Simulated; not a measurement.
# RbLiH2O2: complex band structure, part 2 of 3

Wanted: the relaxed cell of RbLiH2O2, its band edges and its decay constants. It is built by putting Rb for part of the Li in the LiHO structure of space group Aem2, with the volume rescaled by atomic radii. The parent structure comes from the Materials Project.

PBE DFT, plane waves, PAW files (the session's first sound run).

So far. Step 2 (Relaxing the new crystal): The largest force component on a free atom ends at 0.020 eV/Å.

The structure was built from a prototype and need not be the compound's stable phase.

## Step 3: Band edges

The energy window and the wavevectors of the next steps follow from the band edges, so these are searched first, off the mesh as well.

input.yaml reads:

```yaml
crystal:
  lattice:
    - [5.2716422929, 0.6874283521, 0.0]
    - [0.3964283347, 3.5857191339, 3.6030464763]
    - [-0.3964283347, -3.5857191339, 3.6030464763]
  atoms:
    - { symbol: Li, position: [0.5, 0.5584924055, 0.5584924055] }
    - { symbol: Rb, position: [0.5, 0.9910553982, 0.9910553982] }
    - { symbol: H, position: [0.118227946, 0.5254749148, 0.7809489319] }
    - { symbol: H, position: [0.881772054, 0.7809489319, 0.5254749148] }
    - { symbol: O, position: [0.3032900221, 0.5208419183, 0.8009004514] }
    - { symbol: O, position: [0.6967099779, 0.8009004514, 0.5208419183] }
kpoints:
  mp_grid: { grid: [6, 6, 6] }
  band_path: { path: [VBM, CBM], npoints: 30 }
scf:
  occupations: { method: fixed }
hamiltonian:
  xc: pbe
output:
  eigenvalues: true
  write_potential: true
  write_density: true
  volumetric_format: npy
```

Started as:

```
dft run input.yaml --threads 2 --pin off --max-ram 4096MiB --backend cpu --events-out ev --progress --plain --runs-dir out
```

Numbers of over 12 decimals in the logs are rounded to 6 here.

Output:

```text
[...]
Crystal: 6 atoms, lattice volume = 134.250 Å³
Basis set: ecut = 420 eV, 2613 PW (Γ)
Bands: 19, of which v1, the nominal top of the filled ones, is band 13 counted from 1 (12 counted from 0)
Symmetry: 2 space group operations
[...]
k-points: 68 of 216 (time reversal used)
[...]
SCF iter   1: F=—  HF=-4641.427409 eV  |F-HF|=—  |Δ(HF+E_count)|=         —  Δρ=1.73e-3  dr2=4.45e-3  ethr=1.77e-3  ⟨swp⟩=4.9  Hψ=6092  notcnv=0  defer=266
[...]
SCF iter   6: F=-4641.427291 eV  HF=-4641.427291 eV  |F-HF|=5.20e-8  |Δ(HF+E_count)|=   1.30e-6  Δρ=4.65e-6  dr2=3.90e-8  ethr=3.85e-10  ⟨swp⟩=9.0  Hψ=7706  notcnv=0
SCF 1 converged in 6 iterations: F = -4641.427291 eV  dr2 = 3.90e-8
[...]
NSCF: frozen V_eff on 68 k-points
[...]
WARN: The input density's exchange-correlation potential varies sharply where the density is thin. Do not read a vacuum level from v_tot or v_xc, or from such a field of the output density. On a cell that repeats whose density bears no net charge and no dipole along the vacuum's axis use v_es (v_loc + v_h of the components); under efield.dipole_correction with no amplitude use v_es + v_field, which holds any external [...]
SCF converged after 6 iterations
Free energy (F): -4641.427291 eV
[...]
Internal energy: -4641.427291 eV  (E = F + TS)
E sigma→0 (E₀):  -4641.427291 eV
Fermi energy:    -0.932744 eV
[...]
--- Band table (eV; the first three rows and the last of 68) ---
  k-point 0: bands = [... 9 lower, -1.4052, -1.3103, -1.1523, -0.9327, 2.0609, 5.9105, 5.9817, 7.1334, ... 2 higher]
  k-point 1: bands = [... 9 lower, -1.4053, -1.3359, -1.1611, -0.9729, 2.3201, 5.4817, 5.9896, 7.0237, ... 2 higher]
  k-point 2: bands = [... 9 lower, -1.4575, -1.3357, -1.1659, -1.0443, 2.9735, 4.7019, 5.8908, 6.7479, ... 2 higher]
  k-point 67: bands = [... 9 lower, -1.4417, -1.2810, -1.2176, -1.1061, 5.0503, 5.1269, 5.6867, 5.9966, ... 2 higher]
```

The job ended after 20 s (2 threads of Arm Neoverse V2, shared host; peak memory 0.41 GiB; 39 s of CPU time).

In the SCF lines HF is the Harris–Foulkes energy and dr2 the Hartree energy of the density residual, in eV; the loop may stop once dr2 is under the threshold and the program's other checks hold. Hψ counts applications of the Hamiltonian.

This step gave:

| Quantity | Value |
| --- | --- |
| free energy | -4641.4273 eV |
| Fermi energy | -0.9327 eV |
| gap on the k-mesh | 2.994 eV |
| gap on path | 2.994 eV, by band count; negative where bands overlap |
| direct gap on path | 2.994 eV |
| edge places on path | 0.002422, 0.009083 1/A along the path |

Electronic bands along the path, in eV, zero at the Fermi level (highest filled level under fixed occupations); v1 is the highest filled band, c1 the lowest empty one:

```tsv
point	v4	v3	v2	v1	c1	c2	c3
VBM	-0.47	-0.38	-0.22	0.00	2.99	6.84	6.91
halfway	-0.47	-0.38	-0.22	0.00	2.99	6.84	6.91
CBM	-0.47	-0.38	-0.22	0.00	2.99	6.84	6.91
```

The electronic bands as a text plot (rows in eV; labels by their first letter):

```
    6.7 |++++++++++++++++++++++++++++++++++++++++++++++++++++++++
    6.2 |
    5.7 |
    5.3 |
    4.8 |
    4.3 |
    3.9 |
    3.4 |
    2.9 |++++++++++++++++++++++++++++++++++++++++++++++++++++++++
    2.5 |
    2.0 |
    1.5 |
    1.1 |
    0.6 |
    0.1 |********************************************************
   -0.3 |********************************************************
   -0.8 |
   -1.3 |
   -1.8 |
   -2.2 |
   -2.7 |
   -3.2 |
   -3.6 |********************************************************
   -4.1 |********************************************************
         V                                                      C
```

The searched edges give 2.99 eV, as on the mesh.

## Step 4: Complex bands, plane (001)

This step: PBE DFT, plane waves, PAW files; complex bands by layer matching along the plane's normal.

The same crystal is laid in a cell whose first two vectors span the (001) plane (indices of the standard conventional cell, whose axes can be ordered otherwise than in the bulk input). At fixed energy and wavevector in the plane the solver finds all kz, real and complex. A few wavevectors are listed, (0, 0) and (0.5, 0) in units of the plane's reciprocal vectors; the slowest state needn't be among them.

input.yaml reads:

```yaml
crystal:
  lattice:
    - [5.09867444, 0.0, 0.0]
    - [-0.006392489, 5.098670432, 0.0]
    - [0.893321083, -0.892201778, 5.164176956]
  atoms:
    - { symbol: Li, position: [0.5584924055, 0.5584924055, 0.5] }
    - { symbol: Rb, position: [0.9910553982, 0.9910553982, 0.5] }
    - { symbol: H, position: [0.5254749148, 0.7809489319, 0.118227946] }
    - { symbol: H, position: [0.7809489319, 0.5254749148, 0.881772054] }
    - { symbol: O, position: [0.5208419183, 0.8009004514, 0.3032900221] }
    - { symbol: O, position: [0.8009004514, 0.5208419183, 0.6967099779] }
kpoints:
  mp_grid: { grid: [6, 6, 6] }
scf:
  occupations: { method: fixed }
hamiltonian:
  xc: pbe
output:
  eigenvalues: true
  transmission:
    leads: [[0, 0]]
    kpoints: [[0.0, 0.0], [0.5, 0.0]]
    e_range: [-1.0, 3.99]
    de: 0.1
```

Output:

```text
[...]
Crystal: 6 atoms, lattice volume = 134.250 Å³
Basis set: ecut = 420 eV, 2613 PW (Γ)
Bands: 19, of which v1, the nominal top of the filled ones, is band 13 counted from 1 (12 counted from 0)
Symmetry: 2 space group operations
[...]
k-points: 68 of 216 (time reversal used)
[...]
SCF iter   1: F=—  HF=-4641.427188 eV  |F-HF|=—  |Δ(HF+E_count)|=         —  Δρ=1.73e-3  dr2=4.45e-3  ethr=1.77e-3  ⟨swp⟩=4.9  Hψ=6092  notcnv=0  defer=266
[...]
SCF iter   6: F=-4641.427295 eV  HF=-4641.427295 eV  |F-HF|=4.42e-8  |Δ(HF+E_count)|=   1.08e-6  Δρ=3.96e-6  dr2=3.19e-8  ethr=3.85e-10  ⟨swp⟩=9.0  Hψ=7667  notcnv=0
SCF 1 converged in 6 iterations: F = -4641.427295 eV  dr2 = 3.19e-8
[...]
transmission: 9 of 18 steps passed
transmission: 18 of 18 steps passed
SCF converged after 6 iterations
Free energy (F): -4641.427295 eV
[...]
Internal energy: -4641.427295 eV  (E = F + TS)
E sigma→0 (E₀):  -4641.427295 eV
Fermi energy:    -0.932724 eV
[...]
--- Band table (eV; the first three rows and the last of 68) ---
  k-point 0: bands = [... 9 lower, -1.4051, -1.3103, -1.1523, -0.9327, 2.0609, 5.9105, 5.9817, 7.1334, ... 2 higher]
  k-point 1: bands = [... 9 lower, -1.4452, -1.2707, -1.1221, -0.9457, 2.2936, 5.4625, 6.4171, 7.0903, ... 2 higher]
  k-point 2: bands = [... 9 lower, -1.4970, -1.1987, -1.0698, -0.9847, 2.9237, 4.7821, 6.8299, 7.0836, ... 2 higher]
  k-point 67: bands = [... 9 lower, -1.4417, -1.2810, -1.2175, -1.1061, 5.0503, 5.1269, 5.6868, 5.9966, ... 2 higher]
--- Transmission ---
  basis      : 225 plane waves across, 9 finite elements along
  points     : 2, as listed
  energies   : 50 from -1.000000 to 3.900000 eV about the Fermi level, 0.100000 eV apart; the leads are filled to 1.496801 eV, and channels, transmission and decay are at 1.500000 eV
  crystal 0  : H2O2Li1Rb1, at the sites [0, 0], period 5.1642 Å: whole cells are its period
    offset         : up to 0.0000 Å between an atom of the period and one for which it stands
    channels       : 0.000000e0 a spin
    conductance    : none, the energies end too early or step too widely for 300 K: set another output.transmission.e_range or a lower de, or, where they end at an eighth of basis.ecutwfc, a higher one
    slowest decay  : 0.4695 /Å at (0.0000, 0.0000)
```

The job ended after 37 s (2 threads; peak memory 0.62 GiB).

This step gave:

```yaml
level_to_which_the_leads_are_filled: 1.497 eV from the Fermi level
decay_constant_at_the_filling_level_zone_centre: 0.4695 Å⁻¹
decay_constant_at_the_filling_level_slowest_listed_point: 0.4695 Å⁻¹
```

K parallel (0, 0); values up to 1.5 1/Å, a degenerate pair printed once or twice; energies at which all values exceed this have no row. The Im kz of the slowest decaying states by energy, zero at the highest filled level on the SCF mesh:

```tsv
energy (eV)	decay 1 (Å⁻¹)	decay 2 (Å⁻¹)	decay 3 (Å⁻¹)	decay 4 (Å⁻¹)
-1.00	0.740	0.779	0.832	1.13
-0.80	0.588	0.663	0.752	1.13
-0.50	0.460	0.698	1.13	1.22
-0.30	0.257	0.664	1.13	1.22
0.00	0.0497	0.391	0.587	1.12
0.20	0.571	0.572	0.614	1.11
0.50	0.568	0.708	0.732	1.10
0.70	0.554	0.771	0.782	1.08
1.00	0.527	0.835	0.852	1.06
1.20	0.506	0.861	0.913	1.02
1.40	0.482	0.882	0.973	1.02
1.70	0.442	0.904	0.982	0.994
1.90	0.410	0.914	0.976	0.987
2.20	0.355	0.922	0.949	0.995
2.40	0.310	0.923	0.931	1.00
2.70	0.221	0.905	0.920	1.01
2.90	0.126	0.888	0.915	1.02
3.20	0.862	0.906	1.03	1.23
3.40	0.845	0.899	1.03	1.22
3.70	0.818	0.886	1.04	1.20
3.90	0.799	0.875	1.05	1.19
```

K parallel (0.5, 0); values up to 1.5 1/Å, a degenerate pair printed once or twice; energies at which all values exceed this have no row. The Im kz of the slowest decaying states by energy, zero at the highest filled level on the SCF mesh:

```tsv
energy (eV)	decay 1 (Å⁻¹)	decay 2 (Å⁻¹)	decay 3 (Å⁻¹)	decay 4 (Å⁻¹)
-1.00	0.578	0.694	0.914	1.04
-0.80	0.523	0.616	0.749	1.04
-0.60	0.407	0.426	1.04	1.15
-0.40	0.210	0.412	1.04	1.15
-0.20	0.190	0.610	1.04	1.14
0.00	0.371	0.725	1.03	1.13
0.20	0.597	0.758	1.04	1.12
0.40	0.728	0.745	1.07	1.14
0.60	0.770	0.815	0.999	1.13
0.80	0.832	0.854	0.956	1.12
1.00	0.877	0.902	0.923	1.10
1.20	0.893	0.895	0.998	1.04
1.40	0.868	0.907	1.04	1.23
1.50	0.855	0.913	1.05	1.23
1.70	0.829	0.927	1.06	1.23
1.90	0.802	0.941	1.07	1.22
2.10	0.775	0.956	1.08	1.22
2.30	0.746	0.972	1.09	1.22
2.50	0.717	0.987	1.09	1.18
2.70	0.687	1.00	1.10	1.13
2.90	0.656	1.01	1.09	1.10
3.10	0.622	1.01	1.05	1.11
3.30	0.587	1.01	1.02	1.12
3.50	0.548	0.984	0.998	1.14
3.70	0.505	0.954	0.988	1.16
3.90	0.456	0.926	0.928	1.02
```

At the listed wavevectors the last open channel is at -0.10 eV and the next at +3.00 eV on the grid. At +1.50 eV, the grid energy nearest the filling level (the middle of the gap on the SCF mesh), the slowest state at the listed wavevectors decays with κ = 0.469 Å⁻¹, its amplitude falling by e over 2.1 Å. Through 1 nm of this crystal that state's transmission falls by exp(−2 × 0.469 Å⁻¹ × 10 Å) = 8.4e-5.

## Step 5: Complex bands, plane (100)

The same for the (100) plane, at (0, 0) and (0.5, 0), to see how the decay depends on direction.

input.yaml, the sections that differ from step 4:

```yaml
crystal:
  lattice:
    - [7.206092953, 0.0, 0.0]
    - [0.0, 5.31627409, 0.0]
    - [3.603046476, 0.856756686, 3.504355164]
  atoms:
    - { symbol: Li, position: [0.5584924055, 0.5, 0.0] }
    - { symbol: Rb, position: [0.9910553982, 0.5, 0.0] }
    - { symbol: H, position: [0.7809489319, 0.118227946, 0.7445259829] }
    - { symbol: H, position: [0.5254749148, 0.881772054, 0.2554740171] }
    - { symbol: O, position: [0.8009004514, 0.3032900221, 0.7199414669] }
    - { symbol: O, position: [0.5208419183, 0.6967099779, 0.2800585331] }
# kpoints, scf, hamiltonian, output: as in step 4
```

Output:

```text
[...]
Crystal: 6 atoms, lattice volume = 134.250 Å³
Basis set: ecut = 420 eV, 2613 PW (Γ)
Bands: 19, of which v1, the nominal top of the filled ones, is band 13 counted from 1 (12 counted from 0)
Symmetry: 2 space group operations
[...]
k-points: 68 of 216 (time reversal used)
[...]
SCF iter   1: F=—  HF=-4641.427343 eV  |F-HF|=—  |Δ(HF+E_count)|=         —  Δρ=1.73e-3  dr2=4.45e-3  ethr=1.77e-3  ⟨swp⟩=4.9  Hψ=6092  notcnv=0  defer=266
[...]
SCF iter   6: F=-4641.427334 eV  HF=-4641.427334 eV  |F-HF|=4.92e-8  |Δ(HF+E_count)|=   1.25e-6  Δρ=4.57e-6  dr2=3.74e-8  ethr=3.85e-10  ⟨swp⟩=9.0  Hψ=7690  notcnv=0
SCF 1 converged in 6 iterations: F = -4641.427334 eV  dr2 = 3.74e-8
[...]
transmission: 6 of 12 steps passed
transmission: 12 of 12 steps passed
SCF converged after 6 iterations
Free energy (F): -4641.427334 eV
[...]
Internal energy: -4641.427334 eV  (E = F + TS)
E sigma→0 (E₀):  -4641.427334 eV
Fermi energy:    -0.932771 eV
[...]
--- Band table (eV; the first three rows and the last of 68) ---
  k-point 0: bands = [... 9 lower, -1.4052, -1.3103, -1.1524, -0.9328, 2.0605, 5.9101, 5.9816, 7.1334, ... 2 higher]
  k-point 1: bands = [... 9 lower, -1.4249, -1.2821, -1.1684, -1.0588, 2.5544, 5.3644, 5.7888, 6.9231, ... 2 higher]
  k-point 2: bands = [... 9 lower, -1.4447, -1.3939, -1.2419, -1.0366, 3.6240, 4.9376, 5.3069, 6.2131, ... 2 higher]
  k-point 67: bands = [... 9 lower, -1.4856, -1.2944, -1.1066, -1.0246, 4.1376, 4.7653, 5.6261, 6.4144, ... 2 higher]
--- Transmission ---
  basis      : 329 plane waves across, 6 finite elements along
  points     : 2, as listed
[...]
crystal 0  : O2H2Li1Rb1, at the sites [0, 0], period 3.5044 Å: whole cells are its period
[...]
channels       : 0.000000e0 a spin
[...]
slowest decay  : 0.4084 /Å at (0.0000, 0.0000)
```

Elapsed: 67 s, on 2 threads; peak memory 0.86 GiB.

Numbers from this step:

| Property | Result |
| --- | --- |
| Fermi energy | -0.9328 eV |
| gap on the k-mesh | 2.993 eV |
| decay constant at the filling level, zone centre | 0.4084 Å⁻¹ |
| decay constant at the filling level, slowest listed point | 0.4084 Å⁻¹ |

K parallel (0, 0); values up to 1.5 1/Å, a degenerate pair printed once or twice; energies at which all values exceed this have no row. Im kz of the slowest decaying states against energy, zero at the highest filled level on the SCF mesh:

```tsv
energy (eV)	decay 1 (Å⁻¹)	decay 2 (Å⁻¹)	decay 3 (Å⁻¹)	decay 4 (Å⁻¹)
-1.0000	0.596	0.721	0.768	0.774
-0.8000	0.443	0.642	0.696	0.738
-0.5000	0.223	0.483	0.497	0.625
-0.3000	0.167	0.635	0.690	1.06
0.0000	0.0238	0.249	0.662	0.769
0.2000	0.278	0.501	0.799	0.815
0.5000	0.375	0.662	0.825	0.894
0.7000	0.403	0.726	0.837	0.925
1.0000	0.420	0.795	0.845	0.930
1.2000	0.420	0.830	0.845	0.924
1.5000	0.408	0.841	0.870	0.916
1.7000	0.393	0.836	0.888	0.910
2.0000	0.360	0.828	0.902	0.905
2.2000	0.330	0.822	0.897	0.911
2.5000	0.270	0.810	0.890	0.914
2.7000	0.212	0.802	0.885	0.913
3.0000	0.788	0.881	0.906	0.909
3.2000	0.778	0.879	0.887	0.899
3.5000	0.762	0.849	0.877	0.886
3.7000	0.751	0.824	0.873	0.874
```

K parallel (0.5, 0); values up to 1.5 1/Å, a degenerate pair printed once or twice; energies at which all values exceed this have no row. Table of Im kz of the slowest decaying states by energy, zero at the highest filled level on the SCF mesh:

```tsv
energy (eV)	decay 1 (Å⁻¹)	decay 2 (Å⁻¹)	decay 3 (Å⁻¹)	decay 4 (Å⁻¹)
-1.0000	0.622	0.761	1.22	1.39
-0.8000	0.493	0.707	0.707	1.22
-0.5000	0.246	0.847	1.23	1.33
-0.3000	0.125	0.125	0.886	1.24
0.0000	0.129	0.516	0.925	1.25
0.2000	0.366	0.638	0.638	0.948
0.5000	0.491	0.753	0.986	1.17
0.7000	0.537	0.805	1.01	1.14
1.0000	0.576	0.857	1.02	1.11
1.2000	0.589	0.880	1.01	1.11
1.5000	0.594	0.916	0.958	1.11
1.7000	0.589	0.927	1.11	1.22
2.0000	0.574	0.909	1.12	1.20
2.2000	0.558	0.896	1.13	1.19
2.5000	0.526	0.875	1.13	1.17
2.7000	0.499	0.860	1.14	1.16
3.0000	0.450	0.837	1.13	1.15
3.2000	0.409	0.821	1.11	1.16
3.5000	0.333	0.797	1.07	1.16
3.7000	0.263	0.78	1.05	1.17
```

At the listed wavevectors the last open channel is at -0.10 eV and the next at +3.00 eV on the grid. At +1.50 eV, the grid energy nearest the filling level (the middle of the gap on the SCF mesh), the slowest state at the listed wavevectors decays with κ = 0.408 Å⁻¹, its amplitude falling by e over 2.4 Å; the first such run, plane (001), gave 0.469 Å⁻¹.

## Step 6: Band edges at another level, cutoff 1240 eV

This step: PBE DFT, plane waves, norm-conserving files.

The edges again with norm-conserving files, at the same atoms. Against that run the cutoff is 1240 eV against 420.

input.yaml reads:

```yaml
crystal:
  lattice:
    - [5.2716422929, 0.6874283521, 0.0]
    - [0.3964283347, 3.5857191339, 3.6030464763]
    - [-0.3964283347, -3.5857191339, 3.6030464763]
  atoms:
    - { symbol: Li, position: [0.5, 0.5584924055, 0.5584924055] }
    - { symbol: Rb, position: [0.5, 0.9910553982, 0.9910553982] }
    - { symbol: H, position: [0.118227946, 0.5254749148, 0.7809489319] }
    - { symbol: H, position: [0.881772054, 0.7809489319, 0.5254749148] }
    - { symbol: O, position: [0.3032900221, 0.5208419183, 0.8009004514] }
    - { symbol: O, position: [0.6967099779, 0.8009004514, 0.5208419183] }
kpoints:
  mp_grid: { grid: [6, 6, 6] }
  band_path: { path: [VBM, CBM], npoints: 30 }
scf:
  occupations: { method: fixed }
hamiltonian:
  xc: pbe
  pseudopotentials: { kind: nc }
output:
  eigenvalues: true
```

Output:

```text
[...]
Crystal: 6 atoms, lattice volume = 134.250 Å³
Basis set: ecut = 1240 eV, 13329 PW (Γ)
Bands: 19, of which v1, the nominal top of the filled ones, is band 13 counted from 1 (12 counted from 0)
Symmetry: 2 space group operations
[...]
k-points: 68 of 216 (time reversal used)
[...]
SCF iter   1: F=—  HF=-1896.254220 eV  |F-HF|=—  |Δ(HF+E_count)|=         —  Δρ=4.78e-2  dr2=4.66e0  ethr=3.10e-3  ⟨swp⟩=6.1  Hψ=6810  notcnv=0  defer=212
[...]
SCF iter   9: F=-1894.477570 eV  HF=-1894.477570 eV  |F-HF|=8.96e-9  |Δ(HF+E_count)|=   2.77e-7  Δρ=1.73e-6  dr2=3.94e-9  ethr=3.85e-10  ⟨swp⟩=14.5  Hψ=9381  notcnv=0
SCF 1 converged in 9 iterations: F = -1894.477570 eV  dr2 = 3.94e-9
[...]
SCF converged after 9 iterations
Free energy (F): -1894.477570 eV
[...]
Internal energy: -1894.477570 eV  (E = F + TS)
E sigma→0 (E₀):  -1894.477570 eV
Fermi energy:    -0.922456 eV
[...]
--- Band table (eV; the first three rows and the last of 68) ---
  k-point 0: bands = [... 9 lower, -1.3946, -1.3009, -1.1429, -0.9225, 2.0673, 5.9159, 5.9925, 7.1436, ... 2 higher]
  k-point 1: bands = [... 9 lower, -1.3947, -1.3263, -1.1516, -0.9624, 2.3264, 5.4890, 5.9974, 7.0305, ... 2 higher]
  k-point 2: bands = [... 9 lower, -1.4477, -1.3256, -1.1556, -1.0339, 2.9796, 4.7081, 5.8981, 6.7554, ... 2 higher]
  k-point 67: bands = [... 9 lower, -1.4318, -1.2712, -1.2074, -1.0966, 5.0582, 5.1356, 5.6957, 6.0019, ... 2 higher]
```

It took 92 s on 2 threads; peak memory 0.9 GiB; 3.1 min of CPU time.

Numbers from this step:

| Item | Value |
| --- | --- |
| free energy | -1894.4776 eV |
| Fermi energy | -0.9225 eV |
| gap on the k-mesh | 2.990 eV |
| gap on path | 2.990 eV, by band count; negative where bands overlap |
| direct gap on path | 2.990 eV |
| edge places on path | 0, 0 1/A along the path |

Levels at VBM (eV): -4.32, -3.79, -0.47, -0.38, -0.22, 0.00, 2.99, 6.84, 6.92.

The searched edges give 2.99 eV, as on the mesh.

(Part 2 of 3 ends here.)

[Logs are printed without paths, hosts, clocks, repeated set-up lines and the standing remarks that a program may print on its own settings, such as how far it seeks lower states.]

[Hosts, paths, dates, database ids (printed as entryN), source tags and the programs' standing remarks are cut or masked in the printed files.]
